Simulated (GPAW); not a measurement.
Computed results, one entry a study.

**STM contrast on In2Se2 monolayer**

The cell holds 4 atoms: 2 Se and 2 In. Its edges and angles: a = 4.077 Å, b = 4.077 Å, c = 19.372 Å, α = 90.0°, β = 90.0°, γ = 120.0°. Vacuum lies along c.

| Item | Value |
| --- | --- |
| method | GPAW, PAW setups; slab in vacuum (and 1 further level or step) |
| program | GPAW 26.7.0 |
| settings of one run | mode pw, cutoff 400 eV, PBE, k mesh (9, 9), fermi-dirac smearing, smearing width 0.05 eV, nbands 160, dipole on, probe 4.8 Å, height 3 Å, vac 7 Å, STM (-0.5, 0.5) V |
| cost | 2 runs, 6.6 min in all on 1 thread of Arm Neoverse V2, shared host (the runs of this entry) |
| notes | The layer’s cell and atoms come from the relaxation; spin-orbit coupling and temperature are left out. |
| work function, both faces (Fermi level placed in the gap by the smearing) | 5.17 eV |
| ionisation energy from the upper face (highest filled level on the mesh) | 5.95 eV |
| electron affinity from the upper face (lowest empty Kohn-Sham level on the mesh) | 4.52 eV |
| dipole along the normal | 3.2e-4 e Å |

With plane waves and PBE the ionisation energy from the upper face is 5.95 eV and the Kohn-Sham electron affinity 4.52 eV. The levels nearest the Fermi level on the mesh lie 1.42 eV apart, so the slab is gapped there: the smearing puts the Fermi level inside the gap, and from either face the ionisation energy is the work function plus 0.78 eV. Both are Kohn-Sham levels on the mesh, and semilocal gaps are too small, so the affinity tends to come out too large and the ionisation energy too small.

[Hosts, paths, dates, database ids (printed as entryN), source tags and the programs' standing remarks are cut or masked in the printed files.]
